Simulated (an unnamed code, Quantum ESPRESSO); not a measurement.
# Work function of W(100), 5 layers, one monolayer of Si on top sites, part 2 of 7

Aim: the work function of each face of W(100), 5 layers, one monolayer of Si on top sites, and how it moves with functional, pseudopotentials and boundary condition.

Quantum ESPRESSO 7.5; plane-wave DFT, PBE, GBRV ultrasoft pseudopotentials; geometry and cross-check by the unnamed code with PAW datasets.

So far. Step 2 (Geometry from the unnamed code): The relaxation lowers the energy by 50 meV an atom. Held were the atoms numbered 1, 2 and 3; the forces quoted are those on the free ones.

## 3. SCF with pw.x

The two faces differ, so the slab has a dipole. tefield with eamp = 0 and dipfield cancel the false field of the periodic images; the ramp (emaxpos, eopreg) must lie in the vacuum. pw.x drops all symmetry for this, which costs k-points.

Level of this step: plane-wave DFT, PBE, GBRV ultrasoft pseudopotentials (Quantum ESPRESSO 7.5).

Contents of scf.in:

```
&control
  prefix = 'scf'
  outdir = './out'
  pseudo_dir = './pseudo'
  calculation = 'scf'
  tprnfor = .true.
  tefield = .true.
  dipfield = .true.
/
&system
  ibrav = 0
  nat = 6
  ntyp = 2
  ecutwfc = 40
  ecutrho = 200
  occupations = 'smearing'
  smearing = 'mv'
  degauss = 0.02
  edir = 3
  emaxpos = 0.97
  eopreg = 0.04
  eamp = 0.0
/
&electrons
  conv_thr = 1e-07
  mixing_beta = 0.4
  electron_maxstep = 120
  mixing_mode = 'local-TF'
/
ATOMIC_SPECIES
  W   183.8400  w_pbe_v1.2.uspp.F.UPF
  Si  28.0850  si_pbe_v1.uspp.F.UPF
CELL_PARAMETERS angstrom
  3.16000000000000 0.00000000000000 0.00000000000000
  0.00000000000000 3.16000000000000 0.00000000000000
  0.00000000000000 0.00000000000000 25.32000000000000
ATOMIC_POSITIONS crystal
  W   0.000000000000 0.000000000000 0.327804107400
  W   0.500000000000 0.500000000000 0.390205371200
  W   0.000000000000 0.000000000000 0.452606635100
  W   0.500000000000 0.500000000000 0.517216743749
  W   -0.000000000000 -0.000000000000 0.576947289530
  Si  -0.000000000000 -0.000000000000 0.673270301903
K_POINTS automatic
  8 8 1 0 0 0
```

On the command line:

```console
$ OMP_NUM_THREADS=1 mpirun -n 4 pw.x -nk 4 -in scf.in > scf.out
```

The log of the run:

```text
Program PWSCF v.7.5 starts
[citation notice left out]

     Parallel version (MPI & OpenMP), running on       4 processor cores
     Number of MPI processes:                 4
     Threads/MPI process:                     1

     MPI processes distributed on     1 nodes
[...]
Current dimensions of program PWSCF are:
     Max number of different atomic species (ntypx) = 10
     Max number of k-points (npk) =  40000
     Max angular momentum in pseudopotentials (lmaxx) =  4
     Presently no symmetry can be used with electric field

     K-points division:     npool     =       4
     Subspace diagonalization in iterative solution of the eigenvalue problem:
     a serial algorithm will be used

     G-vector sticks info
     --------------------
     sticks:   dense  smooth     PW     G-vecs:    dense   smooth      PW
     Sum         569     441    145                81503    57953   10203

     Using Slab Decomposition

     bravais-lattice index     =            0
     lattice parameter (alat)  =       5.9715  a.u.
     unit-cell volume          =    1706.2178 (a.u.)^3
     number of atoms/cell      =            6
     number of atomic types    =            2
     number of electrons       =        74.00
     number of Kohn-Sham states=           44
     kinetic-energy cutoff     =      40.0000  Ry
     charge density cutoff     =     200.0000  Ry
     scf convergence threshold =      1.0E-07
     mixing beta               =       0.4000
     number of iterations used =            8  local-TF  mixing
     Exchange-correlation= SLA  PW   PBE  PBE
                           (   1   4   3   4   0   0   0)

     celldm(1)=   5.971535  celldm(2)=   0.000000  celldm(3)=   0.000000
     celldm(4)=   0.000000  celldm(5)=   0.000000  celldm(6)=   0.000000

     crystal axes: (cart. coord. in units of alat)
               a(1) = (   1.000000   0.000000   0.000000 )
               a(2) = (   0.000000   1.000000   0.000000 )
               a(3) = (   0.000000   0.000000   8.012658 )

     reciprocal axes: (cart. coord. in units 2 pi/alat)
               b(1) = (  1.000000  0.000000  0.000000 )
               b(2) = (  0.000000  1.000000  0.000000 )
               b(3) = (  0.000000  0.000000  0.124803 )

     PseudoPot. # 1 for W  read from file:
     ./pseudo/w_pbe_v1.2.uspp.F.UPF
     Pseudo is Ultrasoft + core correction, Zval = 14.0
     Generated by new atomic code, or converted to UPF format
     Using radial grid of  923 points,  8 beta functions with:
                l(1) =   0
                l(2) =   0
                l(3) =   0
                l(4) =   1
                l(5) =   1
                l(6) =   2
                l(7) =   2
                l(8) =   3
     Q(r) pseudized with  6 coefficients,  rinner =    1.350   1.350   1.350
                                                       1.350   1.350   1.350
                                                       1.350

     PseudoPot. # 2 for Si read from file:
     ./pseudo/si_pbe_v1.uspp.F.UPF
     Pseudo is Ultrasoft + core correction, Zval =  4.0
     Generated by new atomic code, or converted to UPF format
     Using radial grid of  899 points,  6 beta functions with:
                l(1) =   0
                l(2) =   0
                l(3) =   1
                l(4) =   1
                l(5) =   2
                l(6) =   2
     Q(r) pseudized with  8 coefficients,  rinner =    0.900   0.900   0.900
                                                       0.900   0.900

     atomic species   valence    mass     pseudopotential
     W                14.00   183.84000     W ( 1.00)
     Si                4.00    28.08500     Si( 1.00)

     No symmetry found

   Cartesian axes

     site n.     atom                  positions (alat units)
         1        W      tau(   1) = (   0.0000000   0.0000000   2.6265823  )
         2        W      tau(   2) = (   0.5000000   0.5000000   3.1265823  )
         3        W      tau(   3) = (   0.0000000   0.0000000   3.6265823  )
         4        W      tau(   4) = (   0.5000000   0.5000000   4.1442810  )
         5        W      tau(   5) = (   0.0000000   0.0000000   4.6228814  )
         6        Si     tau(   6) = (   0.0000000   0.0000000   5.3946848  )

     number of k points=    34  Marzari-Vanderbilt smearing, width (Ry)=  0.0200
                       cart. coord. in units 2pi/alat
        k(    1) = (   0.0000000   0.0000000   0.0000000), wk =   0.0312500
        k(    2) = (   0.0000000   0.1250000   0.0000000), wk =   0.0625000
        k(    3) = (   0.0000000   0.2500000   0.0000000), wk =   0.0625000
        k(    4) = (   0.0000000   0.3750000   0.0000000), wk =   0.0625000
        k(    5) = (   0.0000000  -0.5000000   0.0000000), wk =   0.0312500
        k(    6) = (   0.1250000   0.0000000   0.0000000), wk =   0.0625000
        k(    7) = (   0.1250000   0.1250000   0.0000000), wk =   0.0625000
        k(    8) = (   0.1250000   0.2500000   0.0000000), wk =   0.0625000
        k(    9) = (   0.1250000   0.3750000   0.0000000), wk =   0.0625000
        k(   10) = (   0.1250000  -0.5000000   0.0000000), wk =   0.0625000
[...]
k(   34) = (  -0.5000000  -0.5000000   0.0000000), wk =   0.0312500

     Dense  grid:    81503 G-vectors     FFT dimensions: (  27,  27, 216)

     Smooth grid:    57953 G-vectors     FFT dimensions: (  25,  25, 200)

     Initial potential from superposition of free atoms

     starting charge      73.4976, renormalised to      74.0000

     negative rho (up, down):  3.186E-01 0.000E+00

     Adding external electric field

     Computed dipole along edir(3) :
        Dipole               -0.2811 Ry au,         -0.7145 Debye
        Dipole field         -0.0021 Ry au,

        Potential amp.        0.1902 Ry
        Total length         45.9340 bohr

     Starting wfcs are   69 randomized atomic wfcs

     Self-consistent Calculation

     iteration #  1     ecut=    40.00 Ry     beta= 0.40
     Davidson diagonalization with overlap
     ethr =  1.00E-02,  avg # of iterations =  2.0

     negative rho (up, down):  3.199E-01 0.000E+00

     Adding external electric field

     Computed dipole along edir(3) :
        Dipole               -0.2596 Ry au,         -0.6598 Debye
        Dipole field         -0.0019 Ry au,

        Potential amp.        0.1756 Ry
[...]
negative rho (up, down):  3.294E-01 0.000E+00

[...]
Dipole               -0.1066 Ry au,         -0.2709 Debye
[...]
total energy              =    -804.87706462 Ry
     estimated scf accuracy    <       0.00022427 Ry

     iteration # 17     ecut=    40.00 Ry     beta= 0.40
[...]
negative rho (up, down):  3.299E-01 0.000E+00

[...]
Dipole               -0.1050 Ry au,         -0.2669 Debye
[...]
total energy              =    -804.87707715 Ry
     estimated scf accuracy    <       0.00005365 Ry

     iteration # 18     ecut=    40.00 Ry     beta= 0.40
[...]
negative rho (up, down):  3.300E-01 0.000E+00

[...]
Dipole               -0.1055 Ry au,         -0.2681 Debye
[...]
total energy              =    -804.87707688 Ry
     estimated scf accuracy    <       0.00001995 Ry

     iteration # 19     ecut=    40.00 Ry     beta= 0.40
[...]
negative rho (up, down):  3.302E-01 0.000E+00

[...]
Dipole               -0.1044 Ry au,         -0.2655 Debye
[...]
total energy              =    -804.87707846 Ry
     estimated scf accuracy    <       0.00000150 Ry

     iteration # 20     ecut=    40.00 Ry     beta= 0.40
[...]
negative rho (up, down):  3.302E-01 0.000E+00

[...]
Dipole               -0.1048 Ry au,         -0.2665 Debye
[...]
total energy              =    -804.87707858 Ry
     estimated scf accuracy    <       0.00000667 Ry

     iteration # 21     ecut=    40.00 Ry     beta= 0.40
[...]
negative rho (up, down):  3.302E-01 0.000E+00

[...]
Dipole               -0.1042 Ry au,         -0.2648 Debye
[...]
total energy              =    -804.87707863 Ry
     estimated scf accuracy    <       0.00000048 Ry

     iteration # 22     ecut=    40.00 Ry     beta= 0.40
[...]
negative rho (up, down):  3.302E-01 0.000E+00

[...]
Dipole               -0.1045 Ry au,         -0.2655 Debye
[...]
total energy              =    -804.87707865 Ry
     estimated scf accuracy    <       0.00000427 Ry

     iteration # 23     ecut=    40.00 Ry     beta= 0.40
[...]
negative rho (up, down):  3.302E-01 0.000E+00

[...]
Dipole               -0.1059 Ry au,         -0.2691 Debye
[...]
End of self-consistent calculation

          k = 0.0000 0.0000 0.0000 (  7233 PWs)   bands (ev):

   -69.3374 -69.2929 -69.0860 -68.9418 -68.8011 -33.7647 -33.6828 -33.6828
   -33.6727 -33.4130 -33.4130 -33.3446 -33.2066 -33.2066 -33.1048 -32.9832
   -32.9832 -32.7915 -32.7012 -32.7012  -4.1434  -3.4636  -1.9235  -0.4712
    -0.4050   0.1340   0.6890   0.8198   2.4410   3.0538   3.7147   3.7147
     4.1285   4.1681   4.1681   4.4474   4.6794   4.9360   4.9360   5.1309
     6.3986   6.4979   6.4979   6.6330

          k = 0.0000 0.1250 0.0000 (  7268 PWs)   bands (ev):

   -69.3317 -69.2909 -69.0888 -68.9360 -68.8054 -33.8007 -33.7812 -33.6541
   -33.6149 -33.4839 -33.3983 -33.2984 -33.2853 -33.1953 -33.0405 -33.0238
   -33.0030 -32.7707 -32.7235 -32.7157  -3.8302  -3.2303  -1.6975  -0.3072
    -0.1327   0.2569   0.6985   1.1405   2.4325   3.0703   3.3769   3.4074
     3.5045   4.0806   4.3699   4.4329   4.5127   4.8310   5.6155   5.6974
     5.8347   5.9708   6.6459   7.3263

          k = 0.0000 0.2500 0.0000 (  7262 PWs)   bands (ev):

   -69.3176 -69.2859 -69.0962 -68.9196 -68.8181 -33.9259 -33.8591 -33.6181
   -33.5757 -33.5750 -33.3634 -33.3378 -33.3118 -33.1598 -33.0743 -33.0598
   -32.9858 -32.7865 -32.7517 -32.7262  -3.0450  -2.5193  -1.2263  -0.1526
     0.3468   0.6350   0.7081   2.0932   2.6131   2.7078   3.0858   3.1066
     3.5620   3.8236   3.8501   4.1074   4.2047   5.3989   5.5311   5.8132
     5.9343   5.9402   6.1071   6.3747

          k = 0.0000 0.3750 0.0000 (  7240 PWs)   bands (ev):

   -69.3031 -69.2799 -69.1052 -68.8963 -68.8374 -34.0174 -33.9556 -33.6689
   -33.6282 -33.4689 -33.3943 -33.3382 -33.3248 -33.1635 -33.0796 -33.0777
   -32.9638 -32.8764 -32.7459 -32.7229  -2.1576  -1.4660  -0.9876  -0.3053
     0.5486   0.8615   1.4451   2.0614   2.1853   2.5107   3.0377   3.3151
     3.4115   3.7457   3.9636   4.2491   4.4925   5.1181   5.2410   5.5236
     5.7915   6.1134   6.5195   6.6004

          k = 0.0000-0.5000 0.0000 (  7184 PWs)   bands (ev):

   -69.2972 -69.2767 -69.1094 -68.8784 -68.8537 -34.0494 -33.9968 -33.6941
   -33.6507 -33.4211 -33.4051 -33.3502 -33.2782 -33.2485 -33.0570 -33.0128
   -32.9684 -32.9547 -32.7410 -32.7228  -1.6686  -0.9814  -0.9064  -0.2860
     0.5396   0.9279   1.6893   1.8695   1.9921   2.5470   2.5625   3.1498
     3.3285   3.5696   4.0698   4.6618   4.8853   5.0202   5.4231   5.7507
     6.0790   6.2913   6.5117   6.9246

          k = 0.1250 0.0000 0.0000 (  7268 PWs)   bands (ev):

   -69.3317 -69.2909 -69.0888 -68.9360 -68.8054 -33.8007 -33.7812 -33.6541
   -33.6149 -33.4839 -33.3983 -33.2984 -33.2853 -33.1953 -33.0405 -33.0238
   -33.0030 -32.7707 -32.7235 -32.7157  -3.8302  -3.2303  -1.6975  -0.3072
    -0.1327   0.2569   0.6985   1.1405   2.4325   3.0703   3.3769   3.4074
     3.5045   4.0806   4.3699   4.4329   4.5127   4.8310   5.6155   5.6974
     5.8347   5.9708   6.6459   7.3263

[...]
the Fermi energy is     4.7258 ev

!    total energy              =    -804.87707862 Ry
     estimated scf accuracy    <       0.00000009 Ry
     smearing contrib. (-TS)   =       0.00308540 Ry
     internal energy E=F+TS    =    -804.88016402 Ry

     The total energy is F=E-TS. E is the sum of the following terms:
     one-electron contribution =   -6684.41832852 Ry
     hartree contribution      =    3341.11921440 Ry
     xc contribution           =    -209.94320107 Ry
     ewald contribution        =    2748.36206862 Ry
     electric field correction =       0.00008255 Ry

     convergence has been achieved in  23 iterations

     negative rho (up, down):  3.302E-01 0.000E+00

     Forces acting on atoms (cartesian axes, Ry/au):

     atom    1 type  1   force =     0.00000016    0.00000004    0.05180685
     atom    2 type  1   force =    -0.00000006   -0.00000003   -0.05351039
     atom    3 type  1   force =     0.00000015   -0.00000014    0.00261979
     atom    4 type  1   force =    -0.00000002    0.00000005    0.00048235
     atom    5 type  1   force =    -0.00000016    0.00000007   -0.00012672
     atom    6 type  2   force =    -0.00000007    0.00000002   -0.00127188

     Total force =     0.074539     Total SCF correction =     0.002409

[...]
=------------------------------------------------------------------------------=
   JOB DONE.
=------------------------------------------------------------------------------=
[key lines of the parts left out:]
Dipole field         -0.0008 Ry au,
```

Hardware: 4 MPI ranks of Arm Neoverse V2, shared host.

Read from the output:

```
free energy             : -10950.9105 eV
Fermi energy            : 4.726 eV
dipole along the normal : -0.05603 e·Å
```

The run needed 23 iterations to bring the estimated error under 1e-07 Ry; the largest force on any atom, held or free, is 1.38 eV/Å.

## 4. Electrostatic potential

The vacuum level is read from the electrostatic potential (plot_num = 11), averaged over planes.

Contents of pot.in:

```
&inputpp
  prefix = 'scf'
  outdir = './out'
  filplot = 'pot.dat'
  plot_num = 11
/
```

On the command line:

```console
$ OMP_NUM_THREADS=1 mpirun -n 4 pp.x -in pot.in > pot.out
```

The log of the run:

```text
[banner, memory and clock lines left out]
Program POST-PROC v.7.5 starts

          URL

     ./out/scf.save/

     IMPORTANT: XC functional enforced from input :
     Exchange-correlation= PBE
                           (   1   4   3   4   0   0   0)
     Any further DFT definition will be discarded
     Please, verify this is what you really want

     negative rho (up, down):  3.302E-01 0.000E+00

     Adding external electric field

     Computed dipole along edir(3) :
        Dipole               -0.1059 Ry au,         -0.2691 Debye
        Dipole field         -0.0008 Ry au,

        Potential amp.        0.0716 Ry
        Total length         45.9340 bohr

     Calling punch_plot, plot_num =  11

     Adding external electric field

     Computed dipole along edir(3) :
        Dipole               -0.1059 Ry au,         -0.2691 Debye
        Dipole field         -0.0008 Ry au,

        Potential amp.        0.0716 Ry
        Total length         45.9340 bohr

     Writing data to file  pot.dat
     Message from routine chdens:
     namelist plot not found or invalid, exiting
```

This step gave:

```
work function of the upper face                                       : 5.221 eV
slope of the potential above                                          : 1.65e-4 eV/Å
upper vacuum line continued to the top atoms, over the Fermi level    : 5.220 eV
work function of the lower face                                       : 4.206 eV
slope of the potential below                                          : -6.63e-4 eV/Å
lower vacuum line continued to the bottom atoms, over the Fermi level : 4.202 eV
```

The potential energy, planar mean oscillates, so the rows of the table below give means over windows of 1 Å about each position, cut where the curve ends. Its maxima inside the range that stand out by 2 % of the span (Å: eV): 9.1: -8.00, 10.7: -8.47, 12.3: -7.61, 13.8: -8.77, 15.9: 2.25, 24.4: 5.22. Its minima: 8.3: -10.2, 9.8: -10.7, 11.5: -10.7, 13.1: -10.5, 14.5: -10.2, 17.1: -9.23.

Electrostatic potential energy of an electron, with the sawtooth; zero at the Fermi level. The potential energy, planar mean by z; means over each step:

```csv
z (Å),"potential energy, planar mean (eV)"
0,4.27
1,4.21
2,4.21
3,4.21
4,4.20
5,4.17
6,3.88
7,1.28
8,-7.92
9,-8.69
10,-10.00
11,-9.47
12,-8.81
13,-9.76
14,-9.29
15,-6.83
16,0.758
17,-7.28
18,0.977
19,4.88
20,5.20
21,5.22
22,5.22
23,5.22
24,5.22
25,4.92
```

Electrostatic potential energy in the ca plane at fractional y = 0.000, with atoms of W and Si within 0.2 Å of it. With pseudopotentials it is smooth inside the atoms' cores, unlike the true potential.

Ten even steps from '0' (-41 eV) to '9' (5 eV), each cell a mean:
```
20015887410026886300147610027999999999999999
43247898632357887532468863368999999999999999
76678898876788998876789987889999999999999999
88889888888899889988899999999999999999999999
88888888888888998888899998899999999999999999
64468898754568998654578875678999999999999999
31126898521137887411257730037999999999999999
10014787300026886200037510016899999999999999
```
Columns run along c (16.0 Å, from fractional 0.31 to 0.94 of the cell; values clipped at the 3rd and 97th percentile), rows up along a (3.2 Å). Atoms in or near the plane, at fractional coordinates: W at (0.33, 0.00), W at (0.45, 0.00), W at (0.58, 0.00), Si at (0.67, 0.00).

The vacuum is flat to 0.7 meV/Å, so its level is well defined. Inside the slab the curve depends on the local part of the pseudopotentials; only the vacuum level has a meaning of its own.

## 5. Macroscopic average

average.x takes the planar mean and smooths it over a window of one repeat.

Contents of avg.in:

```
1
pot.dat
1.0
641
3
2.9857672769
```

On the command line:

```console
$ OMP_NUM_THREADS=1 average.x < avg.in > avg.out
```

The log of the run:

```text
[banner, memory and clock lines left out]
Program AVERAGE v.7.5 starts

          URL

     Reading header from file  pot.dat
     Reading data from file  pot.dat
     Output written to file avg.dat

[...]
```

Numbers from this step:

- average.x's running mean inside the slab, on the run's own zero: -4.827 eV
- mean potential by an exact Fourier window inside the slab, on the run's own zero: -4.829 eV

The potential energy (planar mean) oscillates, so the rows of the table below give means over windows of 0.5 Å about each position, cut where the curve ends. Its maxima inside the range that stand out by 2 % of the span (Å: eV): 9.12: -7.99, 10.70: -8.48, 12.28: -7.61, 13.86: -8.76, 15.92: 2.24, 24.45: 5.22. Its minima: 8.37: -10.2, 9.88: -10.7, 11.46: -10.7, 13.11: -10.5, 14.50: -10.2, 17.02: -9.28.

Electrostatic potential energy of an electron, with the sawtooth; zero at the Fermi level; window 1.5800 Å. Table of potential energy by z; means over each step:

```csv
z (Å),planar mean (eV),running mean (eV)
0.0,4.33,4.47
0.5,4.21,4.30
1.0,4.21,4.21
1.5,4.21,4.21
2.0,4.21,4.21
2.5,4.21,4.21
3.0,4.21,4.21
3.5,4.20,4.20
4.0,4.20,4.20
4.5,4.20,4.19
5.0,4.17,4.16
5.5,4.11,4.06
6.0,3.92,3.77
6.5,3.36,2.89
7.0,1.67,0.580
7.5,-2.93,-3.27
8.0,-8.54,-6.94
8.5,-9.81,-8.76
9.0,-8.24,-9.16
9.5,-9.36,-9.34
10.0,-10.4,-9.52
10.5,-8.87,-9.58
11.0,-9.37,-9.57
11.5,-10.5,-9.41
12.0,-8.55,-9.11
12.5,-8.24,-9.04
13.0,-10.2,-9.30
13.5,-9.56,-9.58
14.0,-9.02,-9.51
14.5,-9.99,-8.67
15.0,-7.42,-6.01
15.5,-0.960,-2.36
16.0,1.83,-1.04
16.5,-3.09,-3.30
17.0,-8.67,-5.26
17.5,-4.96,-3.84
18.0,1.58,0.166
18.5,4.20,3.44
19.0,4.94,4.72
19.5,5.15,5.08
20.0,5.20,5.19
20.5,5.22,5.21
21.0,5.22,5.22
21.5,5.22,5.22
22.0,5.22,5.22
22.5,5.22,5.22
23.0,5.22,5.22
23.5,5.22,5.22
24.0,5.22,5.20
24.5,5.18,5.05
25.0,4.78,4.76
```

Where the running mean is not flat inside, average.x's window, rounded to the grid, doesn't match the spacings there.

(Continued in part 3 of 7.)

[Logs are printed without paths, hosts, clocks, repeated set-up lines and the standing remarks that a program may print on its own settings, such as how far it seeks lower states.]

[Hosts, paths, dates, database ids (printed as entryN), source tags and the programs' standing remarks are cut or masked in the printed files.]

[Maps of the electrostatic potential energy from the unnamed code leave out the sawtooth potential of an applied field or a dipole correction, so their vacuum need not be flat; planar profiles and work functions include it.]
